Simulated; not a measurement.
# Fe wire along [100], 3 atoms a period: bands by functional and under strain

Aim: is the Fe wire along [100], 3 atoms a period a metal or a semiconductor?

Program: an electronic-structure code. Level of theory: DFT PBE, plane waves, PAW; relaxation of a wire's period, in the first sound run; inputs show where later runs differ. Results are calculated unless marked as measured.

Most raw output is cut from this account.

## Step 1: Starting point

The cell holds 3 atoms: 3 Fe. Cell: a = 9.630 Å, b = 8.215 Å, c = 2.830 Å, α = 90.0°, β = 90.0°, γ = 90.0°. Vacuum lies along a and b. The structure's axis is c.

## Step 2: The relaxed wire

Band widths follow the bond lengths, so the wire is relaxed first. The atoms and the third cell vector are free; the box across stays fixed as vacuum. Moments are seeded so that a magnetic state can form if it lies lower. A Fermi-Dirac smearing is set since the result may be a metal. The pressure printed is a third of the stress's trace over the whole box, vacuum included; only the stress along the axis is relaxed.

input.yaml

```yaml
crystal:
  lattice:
    - [9.63, 0.0, 0.0]
    - [0.0, 8.215, 0.0]
    - [0.0, 0.0, 2.83]
  atoms:
    - { symbol: Fe, position: [0.5, 0.413877054, 0.0], spin: 2.4 }
    - { symbol: Fe, position: [0.353063344, 0.586122946, 0.5], spin: 2.4 }
    - { symbol: Fe, position: [0.646936656, 0.586122946, 0.5], spin: 2.4 }
magnetization:
  spin_polarized: true
kpoints:
  mp_grid: { grid: [1, 1, 29] }
scf:
  occupations: { method: fermi_dirac, width: 0.05 }
hamiltonian:
  xc: pbe
relax:
  cell: { fix: [a, b, alpha, beta, gamma] }
  max_steps: 60
```

On the command line:

```sh
$ dft run input.yaml --threads 8 --pin off --max-ram 16384MiB --backend cpu --events-out ev --progress --plain --runs-dir out
```

Elapsed: 32 s, on 8 threads of Arm Neoverse V2, shared host; peak memory 0.73 GiB.

The steps of the relaxation:

| step | energy less that of the first step (eV) | largest force component (eV/Å) | pressure (GPa) | volume (Å³) |
| --- | --- | --- | --- | --- |
| 1 | 0.0000 | 1.5509 | -2.42 | 223.88 |
| 2 | -0.5494 | 0.8651 | -1.17 | 218.14 |
| 3 | -0.5159 | 1.8948 | 0.74 | 213.22 |
| 4 | -0.6637 | 0.3819 | -0.56 | 212.90 |
| 5 | -0.7121 | 0.1481 | -0.04 | 207.52 |
| 6 | -0.7230 | 0.1275 | 0.15 | 203.86 |
| 7 | -0.7254 | 0.0122 | 0.06 | 202.43 |
| 8 | -0.7254 | 0.0016 | 0.06 | 202.24 |
| 9* | -0.7228 | 0.0023 | 0.07 | 202.24 |

Relaxation steps marked * repeat the geometry before them on a plane-wave basis chosen anew for their cell, so energy and pressure can jump there. Relaxation step 3 was tried and not accepted.

Forces are held to the 4 operations that the run works with; a distortion that breaks them can't arise in this run.

| cell as run | before | after | change |
| --- | --- | --- | --- |
| c (Å) | 2.830 | 2.556 | -9.7 % |

The atoms that moved most (Å, along periodic axes as changes of fractional coordinates times the final cell, across vacuum about the mean position):

| atom | dx | dy | dz | length |
| --- | --- | --- | --- | --- |
| Fe2 | 0.279 | 0.081 | 0.000 | 0.290 |
| Fe3 | -0.279 | 0.081 | 0.000 | 0.290 |
| Fe1 | 0.000 | -0.163 | 0.000 | 0.163 |

The relaxed structure:

```cif
data_structure
_symmetry_space_group_name_H-M 'P 1'
_symmetry_Int_Tables_number 1
_cell_length_a 9.6300
_cell_length_b 8.2150
_cell_length_c 2.5564
_cell_angle_alpha 90.000
_cell_angle_beta 90.000
_cell_angle_gamma 90.000
_cell_volume 202.24
loop_
_atom_site_label
_atom_site_type_symbol
_atom_site_fract_x
_atom_site_fract_y
_atom_site_fract_z
_atom_site_occupancy
Fe1 Fe 0.50000 0.39407 0.00000 1
Fe2 Fe 0.38199 0.59602 0.50000 1
Fe3 Fe 0.61801 0.59602 0.50000 1
```

This step gave:

```yaml
energy_at_zero_smearing: -13435.8513 eV
total_moment: 9.389 μB
absolute_moment: 9.656 μB
cell_length_along_the_wire: 2.556 Å
```

Site moment by atom:

| atom | site moment (μB) |
| --- | --- |
| Fe1 | 2.82 |
| Fe2 | 2.81 |
| Fe3 | 2.81 |

The cell's length comes to 2.556 Å with an absolute moment of 9.66 μB a cell.

## Step 3: The perfect wire

This step: DFT PBE, plane waves, PAW; channels and complex bands of a perfect wire.

At the relaxed period the Bloch states of the perfect wire are found at each energy: those that move forward count the open channels, and those that decay describe how a disturbance dies away inside the wire itself. An energy step of 0.035 eV is under the 0.039 eV that the program asks for its thermal average at 300 K.

input.yaml

```yaml
crystal:
  lattice:
    - [9.63, 0.0, 0.0]
    - [0.0, 8.215, 0.0]
    - [0.0, 0.0, 2.5563899871]
  atoms:
    - { symbol: Fe, position: [0.5, 0.394074805, 0.0], spin: 2.82 }
    - { symbol: Fe, position: [0.38199038, 0.596024071, 0.5], spin: 2.81 }
    - { symbol: Fe, position: [0.61800962, 0.596024071, 0.5], spin: 2.81 }
magnetization:
  spin_polarized: true
kpoints:
  mp_grid: { grid: [1, 1, 32] }
  band_path: { path: ["Γ", Z], npoints: 50 }
scf:
  occupations: { method: fermi_dirac, width: 0.05 }
hamiltonian:
  xc: pbe
output:
  transmission:
    e_range: [-2, 2]
    de: 0.035
    kmesh: [1, 1]
    reduced_basis: true
    leads: [[0, 0]]
  dos: { e_range: [-5, 4] }
  write_potential: true
  write_density: true
  volumetric_format: npy
  elf: true
```

The job ended after 1.9 min (8 threads; peak memory 1.9 GiB).

This step gave:

- energy at zero smearing: -13435.8497 eV
- total moment: 9.376 μB
- absolute moment: 9.648 μB
- channels at the energy nearest the Fermi level, spin up: 3
- channels at the energy nearest the Fermi level, spin down: 3
- conductance of the lead as this run defines it: 3.394 G₀
- band gap: 0 eV

The open channels of the lead by energy, zero at the Fermi level:

| energy (eV) | spin up | spin down |
| --- | --- | --- |
| -2.00 | 4 | 3 |
| -1.90 | 4 | 1 |
| -1.79 | 4 | 1 |
| -1.69 | 3 | 1 |
| -1.58 | 3 | 2 |
| -1.48 | 2 | 3 |
| -1.37 | 6 | 1 |
| -1.23 | 4 | 3 |
| -1.12 | 4 | 1 |
| -1.02 | 6 | 2 |
| -0.92 | 6 | 2 |
| -0.81 | 4 | 2 |
| -0.70 | 3 | 2 |
| -0.60 | 3 | 3 |
| -0.49 | 3 | 3 |
| -0.39 | 3 | 3 |
| -0.28 | 3 | 5 |
| -0.18 | 3 | 4 |
| -0.07 | 3 | 3 |
| -0.01 | 3 | 3 |
| 0.07 | 3 | 5 |
| 0.17 | 3 | 4 |
| 0.28 | 3 | 3 |
| 0.38 | 3 | 2 |
| 0.48 | 3 | 3 |
| 0.59 | 3 | 3 |
| 0.69 | 3 | 3 |
| 0.80 | 3 | 3 |
| 0.91 | 3 | 2 |
| 1.01 | 4 | 3 |
| 1.11 | 4 | 3 |
| 1.22 | 3 | 6 |
| 1.36 | 3 | 3 |
| 1.47 | 3 | 4 |
| 1.57 | 3 | 4 |
| 1.68 | 3 | 5 |
| 1.78 | 3 | 5 |
| 1.89 | 5 | 4 |
| 1.99 | 6 | 3 |

Spin up; the slowest values at each energy, most degenerate partners merged, listed up to 1.5 1/Å. Im kz of the slowest decaying states against energy, zero at the Fermi level:

| energy (eV) | decay 1 (Å⁻¹) | decay 2 (Å⁻¹) | decay 3 (Å⁻¹) | decay 4 (Å⁻¹) |
| --- | --- | --- | --- | --- |
| -2.000 | 0.0966 | 0.112 | 0.127 | 0.306 |
| -1.790 | 0.0501 | 0.118 | 0.118 | 0.209 |
| -1.615 | 0.136 | 0.169 | 0.176 | 0.185 |
| -1.405 | 0.176 | 0.273 | 0.481 | 0.589 |
| -1.195 | 0.0702 | 0.123 | 0.320 | 0.393 |
| -0.985 | 0.474 | 0.501 | 0.546 | 0.755 |
| -0.810 | 0.0864 | 0.117 | 0.528 | 0.542 |
| -0.600 | 0.185 | 0.231 | 0.238 | 0.537 |
| -0.390 | 0.225 | 0.294 | 0.342 | 0.531 |
| -0.215 | 0.241 | 0.322 | 0.406 | 0.523 |
| -0.005 | 0.246 | 0.342 | 0.469 | 0.510 |
| 0.205 | 0.239 | 0.352 | 0.493 | 0.522 |
| 0.415 | 0.218 | 0.353 | 0.472 | 0.569 |
| 0.590 | 0.189 | 0.349 | 0.45 | 0.604 |
| 0.800 | 0.130 | 0.337 | 0.419 | 0.643 |
| 1.010 | 0.318 | 0.380 | 0.679 | 0.787 |
| 1.185 | 0.0155 | 0.296 | 0.342 | 0.706 |
| 1.395 | 0.0408 | 0.261 | 0.285 | 0.736 |
| 1.605 | 0.0426 | 0.206 | 0.212 | 0.729 |
| 1.815 | 0.0236 | 0.0414 | 0.138 | 0.700 |

Spin down; the slowest values at each energy, most degenerate partners merged, listed up to 1.5 1/Å. Table of Im kz of the slowest decaying states by energy, zero at the Fermi level:

| energy (eV) | decay 1 (Å⁻¹) | decay 2 (Å⁻¹) | decay 3 (Å⁻¹) | decay 4 (Å⁻¹) |
| --- | --- | --- | --- | --- |
| -2.000 | 0.560 | 0.581 | 0.595 | 0.688 |
| -1.790 | 0.135 | 0.389 | 0.491 | 0.551 |
| -1.615 | 0.154 | 0.345 | 0.388 | 0.526 |
| -1.405 | 0.107 | 0.167 | 0.206 | 0.387 |
| -1.195 | 0.123 | 0.186 | 0.254 | 0.339 |
| -0.985 | 0.137 | 0.256 | 0.295 | 0.487 |
| -0.810 | 0.0968 | 0.278 | 0.307 | 0.417 |
| -0.600 | 0.105 | 0.304 | 0.385 | 0.446 |
| -0.390 | 0.0584 | 0.284 | 0.388 | 0.615 |
| -0.215 | 0.245 | 0.377 | 0.489 | 0.558 |
| -0.005 | 0.0803 | 0.107 | 0.343 | 0.359 |
| 0.205 | 0.0632 | 0.165 | 0.217 | 0.276 |
| 0.415 | 0.108 | 0.111 | 0.138 | 0.209 |
| 0.590 | 0.169 | 0.170 | 0.172 | 0.172 |
| 0.800 | 0.0552 | 0.184 | 0.205 | 0.211 |
| 1.010 | 0.0752 | 0.133 | 0.271 | 0.271 |
| 1.185 | 0.0386 | 0.124 | 0.318 | 0.326 |
| 1.395 | 0.0581 | 0.130 | 0.222 | 0.227 |
| 1.605 | 0.287 | 0.312 | 0.343 | 0.381 |
| 1.815 | 0.0175 | 0.240 | 0.338 | 0.381 |

The electronic bands at the labelled points (eV, zero at the Fermi level):

| point | up 27 | up 28 | up 29 | up 30 | down 18 | down 19 | down 20 | down 21 |
| --- | --- | --- | --- | --- | --- | --- | --- | --- |
| Γ | -1.12 | -1.07 | -0.86 | -0.85 | -0.18 | -0.12 | 0.17 | 0.20 |
| halfway | -1.40 | -1.11 | 0.24 | 0.53 | -0.76 | -0.58 | -0.31 | 0.08 |
| Z | -0.75 | 1.16 | 1.87 | 3.69 | -0.69 | 0.32 | 0.41 | 0.75 |

Spin density in the ca plane at fractional y = 0.596, with atoms of Fe within 0.2 Å of it.

Values in e/Å³, 24 rows by 13 columns, each cell a mean:
```
0.0 0.0 0.0 0.0 0.0 0.0 0.0 0.0 0.0 0.0 0.0 0.0 0.0
0.0 0.0 0.0 0.0 0.0 0.0 0.0 0.0 0.0 0.0 0.0 0.0 0.0
0.0 0.0 0.0 0.0 0.0 0.0 0.0 0.0 0.0 0.0 0.0 0.0 0.0
0.0 0.0 0.0 0.0 0.0 0.0 0.0 0.0 0.0 0.0 0.0 0.0 0.0
0.0 0.0 0.0 0.0 0.0 0.0 0.0 0.0 0.0 0.0 0.0 0.0 0.0
0.0 0.0 0.0 0.0 0.0 0.0 0.0 0.0 0.0 0.0 0.0 0.0 0.0
0.0 0.0 0.1 0.1 0.1 0.1 0.2 0.2 0.1 0.1 0.1 0.1 0.0
0.0 0.1 0.1 0.2 0.5 0.8 1.1 1.1 0.8 0.5 0.2 0.1 0.1
0.0 0.1 0.1 0.4 1.2 2.9 5.0 5.0 2.9 1.2 0.4 0.1 0.1
0.0 0.0 0.1 0.3 1.1 2.7 4.6 4.6 2.7 1.1 0.3 0.1 0.0
0.0 0.0 0.0 0.1 0.3 0.6 0.8 0.8 0.6 0.3 0.1 0.0 0.0
0.0 0.0 0.0 0.0 0.0 0.0 0.0 0.0 0.0 0.0 0.0 0.0 0.0
0.0 0.0 0.0 0.0 0.1 0.1 0.1 0.1 0.1 0.1 0.0 0.0 0.0
0.0 0.0 0.1 0.2 0.7 1.5 2.3 2.3 1.5 0.7 0.2 0.1 0.0
0.0 0.0 0.1 0.4 1.3 3.4 6.0 6.0 3.4 1.3 0.4 0.1 0.0
0.0 0.1 0.1 0.3 0.8 1.8 2.8 2.8 1.8 0.8 0.3 0.1 0.1
0.0 0.1 0.1 0.1 0.2 0.3 0.4 0.4 0.3 0.2 0.1 0.1 0.1
0.0 0.0 0.0 0.0 0.1 0.1 0.1 0.1 0.1 0.1 0.0 0.0 0.0
0.0 0.0 0.0 0.0 0.0 0.0 0.0 0.0 0.0 0.0 0.0 0.0 0.0
0.0 0.0 0.0 0.0 0.0 0.0 0.0 0.0 0.0 0.0 0.0 0.0 0.0
0.0 0.0 0.0 0.0 0.0 0.0 0.0 0.0 0.0 0.0 0.0 0.0 0.0
0.0 0.0 0.0 0.0 0.0 0.0 0.0 0.0 0.0 0.0 0.0 0.0 0.0
0.0 0.0 0.0 0.0 0.0 0.0 0.0 0.0 0.0 0.0 0.0 0.0 0.0
0.0 0.0 0.0 0.0 0.0 0.0 0.0 0.0 0.0 0.0 0.0 0.0 0.0
```
Columns run along c (2.6 Å), rows up along a (9.6 Å). Atoms in or near the plane, at fractional coordinates: Fe at (0.50, 0.38), Fe at (0.50, 0.62).

Valence density in the ca plane at fractional y = 0.596, with atoms of Fe within 0.2 Å of it. It is the smooth field of the valence electrons, not physical close to the nuclei.

Values in e/Å³, 24 rows by 13 columns, each cell a mean:
```
 0  0  0  0  0  0  0  0  0  0  0  0  0
 0  0  0  0  0  0  0  0  0  0  0  0  0
 0  0  0  0  0  0  0  0  0  0  0  0  0
 0  0  0  0  0  0  0  0  0  0  0  0  0
 0  0  0  0  0  0  0  0  0  0  0  0  0
 0  0  0  0  0  0  0  0  0  0  0  0  0
 0  0  0  0  0  0  1  1  0  0  0  0  0
 0  0  0  1  2  4  6  6  4  2  1  0  0
 0  0  1  2  6 15 25 25 15  6  2  1  0
 0  0  1  2  6 14 23 23 14  6  2  1  0
 0  0  0  1  1  3  4  4  3  1  1  0  0
 0  0  0  0  0  1  1  1  1  0  0  0  0
 0  0  0  0  1  1  1  1  1  1  0  0  0
 0  0  0  1  3  7 12 12  7  3  1  0  0
 0  0  1  2  7 18 29 29 18  7  2  1  0
 0  0  0  1  4  9 15 15  9  4  1  0  0
 0  0  0  0  1  1  2  2  1  1  0  0  0
 0  0  0  0  0  0  0  0  0  0  0  0  0
 0  0  0  0  0  0  0  0  0  0  0  0  0
 0  0  0  0  0  0  0  0  0  0  0  0  0
 0  0  0  0  0  0  0  0  0  0  0  0  0
 0  0  0  0  0  0  0  0  0  0  0  0  0
 0  0  0  0  0  0  0  0  0  0  0  0  0
 0  0  0  0  0  0  0  0  0  0  0  0  0
```
Columns run along c (2.6 Å), rows up along a (9.6 Å). Atoms in or near the plane, at fractional coordinates: Fe at (0.50, 0.38), Fe at (0.50, 0.62).

ELF in the ca plane at fractional y = 0.596, with atoms of Fe within 0.2 Å of it. It is the smooth field of the valence electrons, not physical close to the nuclei.

Ten even steps from '_' (0.00) to '@' (0.85), each cell a mean:
```
__________________________
__________________________
__________________________
..........................
::::::::::::::::::::::::::
------::::::::::::::::----
----::....::::::::....::--
--::..::--==****==--::..::
--::::--**%%@@@@%%**--::::
--::::--++##@@@@##++--::::
----::..::========::..::--
====----::::----::::----==
==--::::::--------::::::--
--::..::==++####++==::..::
--::::--**%%@@@@%%**--::::
--::..--==**%%%%**==--..::
----::..::--====--::..::--
----::::::::::::::::::::--
------::::::::::::::::----
::::::::::::::::::::::::::
..........................
__________________________
__________________________
__________________________
```
Columns run along c (2.6 Å), rows up along a (9.6 Å). Atoms in or near the plane, at fractional coordinates: Fe at (0.50, 0.38), Fe at (0.50, 0.62).

By hand: the program gives 3.3243 × 10^14 S/m² over the cell's cross-section of 79.11 Å² = 7.911 × 10^-19 m², so one cell conducts 2.630 × 10^-4 S. Divided by G0 = 2e²/h = 7.748 × 10^-5 S this is 3.39 G0, a resistance of 3.80 kΩ.

At the computed energy nearest the Fermi level there are 3 spin-up and 3 spin-down channels, and the thermal average gives 3.39 G₀.

## Step 4: Another level of theory, level LDA, cutoff 420 eV

This step: DFT LDA, plane waves, PAW; bands of a perfect wire at the PBE geometry.

The atoms stay at the PBE geometry and the functional changes. At fixed atoms LDA and the gradient-corrected functionals usually give like bands; this run checks that. Against the first PBE run of this kind, the mesh along the wire has 24 points against 32.

input.yaml, the sections that differ from step 3:

```yaml
kpoints:
  mp_grid: { grid: [1, 1, 24] }
  band_path: { path: ["Γ", Z], npoints: 50 }
hamiltonian:
  xc: lda
# crystal, magnetization, scf: as in step 3
# output: removed
```

The job ended after 8.5 s (8 threads; peak memory 0.8 GiB; 60 s of CPU time).

This step gave:

- energy at zero smearing: -13252.6919 eV
- total moment: 9.242 μB
- absolute moment: 9.383 μB

The electronic bands at the labelled points (eV, zero at the Fermi level):

| point | up 27 | up 28 | up 29 | up 30 | down 18 | down 19 | down 20 | down 21 |
| --- | --- | --- | --- | --- | --- | --- | --- | --- |
| Γ | -0.96 | -0.92 | -0.70 | -0.69 | -0.17 | -0.10 | 0.10 | 0.16 |
| halfway | -1.22 | -0.93 | 0.40 | 0.67 | -0.72 | -0.52 | -0.33 | 0.06 |
| Z | -0.59 | 1.27 | 1.94 | 3.79 | -0.58 | 0.28 | 0.31 | 0.73 |

Bands cross the Fermi level, as under PBE at the relaxed period, with an absolute moment of 9.38 μB a cell.

## Step 5: Another level of theory, level PBEsol, cutoff 420 eV

This step: DFT PBEsol, plane waves, PAW; bands of a perfect wire at the PBE geometry.

input.yaml: that of step 4 with these lines changed.

```diff
@@ -17,2 +17,2 @@
 hamiltonian:
-  xc: lda
+  xc: pbesol
```

Elapsed: 7.8 s, on 8 threads; peak memory 0.81 GiB; 58 s of CPU time.

Bands cross the Fermi level, as under PBE at the relaxed period, with an absolute moment of 9.65 μB a cell.

## Step 6: Levels at the same atoms, level r2SCAN, cutoff 500 eV

This step: DFT r2SCAN, plane waves, PAW; bands of a perfect wire at the PBE geometry.

The atoms stay at the PBE geometry and the functional changes. r2SCAN also reads the kinetic-energy density; it often gives larger moments and wider gaps than PBE, at a higher cost. Against the first PBE run of this kind, the cutoff is 500 eV against 420 and the mesh along the wire has 24 points against 32.

input.yaml: that of step 5 with these lines changed.

```diff
@@ -17,2 +17,2 @@
 hamiltonian:
-  xc: pbesol
+  xc: r2scan
```

It took 21 s on 8 threads; peak memory 1.2 GiB; 2.5 min of CPU time.

Electronic bands along the path, in eV, zero at the Fermi level:

| point | up 28 | up 29 | up 30 | up 31 | down 18 | down 19 | down 20 | down 21 |
| --- | --- | --- | --- | --- | --- | --- | --- | --- |
| Γ | -1.86 | -1.82 | -1.65 | 0.68 | -0.19 | -0.11 | 0.28 | 0.37 |
| halfway | -2.12 | -0.33 | 0.04 | 2.81 | -0.86 | -0.71 | -0.14 | 0.15 |
| Z | 0.67 | 1.45 | 3.37 | 4.52 | -0.96 | 0.37 | 0.79 | 0.89 |

Bands cross the Fermi level, as under PBE at the relaxed period, with an absolute moment of 10.48 μB a cell.

## Step 7: Levels at the same atoms, level PBE, no spin, cutoff 420 eV

This step: DFT PBE, plane waves, PAW; bands of a perfect wire at the PBE geometry.

The same atoms without spin show what the magnetic order does to the bands. Against the first PBE run of this kind, the mesh along the wire has 24 points against 32.

input.yaml, the sections that differ from step 6:

```yaml
crystal:
  lattice:
    - [9.63, 0.0, 0.0]
    - [0.0, 8.215, 0.0]
    - [0.0, 0.0, 2.5563899871]
  atoms:
    - { symbol: Fe, position: [0.5, 0.394074805, 0.0] }
    - { symbol: Fe, position: [0.38199038, 0.596024071, 0.5] }
    - { symbol: Fe, position: [0.61800962, 0.596024071, 0.5] }
hamiltonian:
  xc: pbe
# kpoints, scf: as in step 6
# magnetization: removed
```

Run time: 2.8 s. Hardware: 8 threads; peak memory 0.62 GiB; 20 s of CPU time.

Electronic bands along the path, in eV, zero at the Fermi level:

| point | band 21 | band 22 | band 23 | band 24 | band 25 | band 26 | band 27 | band 28 |
| --- | --- | --- | --- | --- | --- | --- | --- | --- |
| Γ | -0.52 | -0.51 | -0.38 | -0.08 | -0.04 | 0.01 | 0.22 | 0.59 |
| halfway | -0.87 | -0.63 | -0.32 | -0.11 | 0.01 | 0.15 | 0.27 | 0.56 |
| Z | -0.25 | -0.15 | 0.04 | 0.07 | 0.12 | 0.44 | 0.86 | 2.29 |

Bands cross the Fermi level, as under PBE at the relaxed period.

## Step 8: At a strained period, period over the relaxed period 1.06, k-mesh 1×1×23

This step: DFT PBE, plane waves, PAW; relaxation at a fixed period.

The period is set to 1.06 times the relaxed one and the atoms relax within it: strain changes bond lengths and angles, which shifts the bands against each other. Against the first PBE run of this kind, the mesh along the wire has 23 points against 32.

The cell differs from the one that the last finished run ended in (c 2.556 → 2.710 Å).

input.yaml

```yaml
crystal:
  lattice:
    - [9.63, 0.0, 0.0]
    - [0.0, 8.215, 0.0]
    - [0.0, 0.0, 2.7097733863]
  atoms:
    - { symbol: Fe, position: [0.5, 0.394074805, 0.0], spin: 2.82 }
    - { symbol: Fe, position: [0.38199038, 0.596024071, 0.5], spin: 2.81 }
    - { symbol: Fe, position: [0.61800962, 0.596024071, 0.5], spin: 2.81 }
magnetization:
  spin_polarized: true
kpoints:
  mp_grid: { grid: [1, 1, 23] }
  band_path: { path: ["Γ", Z], npoints: 50 }
scf:
  occupations: { method: fermi_dirac, width: 0.05 }
hamiltonian:
  xc: pbe
relax:
  max_steps: 40
  f_tol: 0.02
output:
  stress: true
```

It took 14 s on 8 threads; peak memory 0.86 GiB; 1.7 min of CPU time.

The steps of the relaxation:

| step | energy less that of the first step (eV) | largest force component (eV/Å) |
| --- | --- | --- |
| 1 | 0.0000 | 0.7499 |
| 2 | -0.0259 | 0.3978 |
| 3 | -0.0347 | 0.0381 |
| 4 | -0.0347 | 0.0060 |

Forces are held to the 4 operations that the run works with; a distortion that breaks them can't arise in this run.

The atoms that moved most (Å):

| atom | dx | dy | dz | length |
| --- | --- | --- | --- | --- |
| Fe1 | 0.000 | 0.057 | 0.000 | 0.057 |
| Fe2 | 0.003 | -0.029 | 0.000 | 0.029 |
| Fe3 | -0.003 | -0.029 | 0.000 | 0.029 |

Final coordinates:

```
Fe
1.0
     9.63000    0.00000    0.00000
     0.00000    8.21500    0.00000
     0.00000    0.00000    2.70977
Fe
3
Direct
  0.50000 0.40104 0.00000
  0.38228 0.59254 0.50000
  0.61772 0.59254 0.50000
```

This step gave:

| Quantity | Value |
| --- | --- |
| energy at zero smearing | -13435.8030 eV |
| total moment | 9.555 μB |
| absolute moment | 9.814 μB |

(Part 1 of 2 ends here.)

[Logs are printed without paths, hosts, clocks, repeated set-up lines and the standing remarks that a program may print on its own settings, such as how far it seeks lower states.]

[Hosts, paths, dates, database ids (printed as entryN), source tags and the programs' standing remarks are cut or masked in the printed files.]
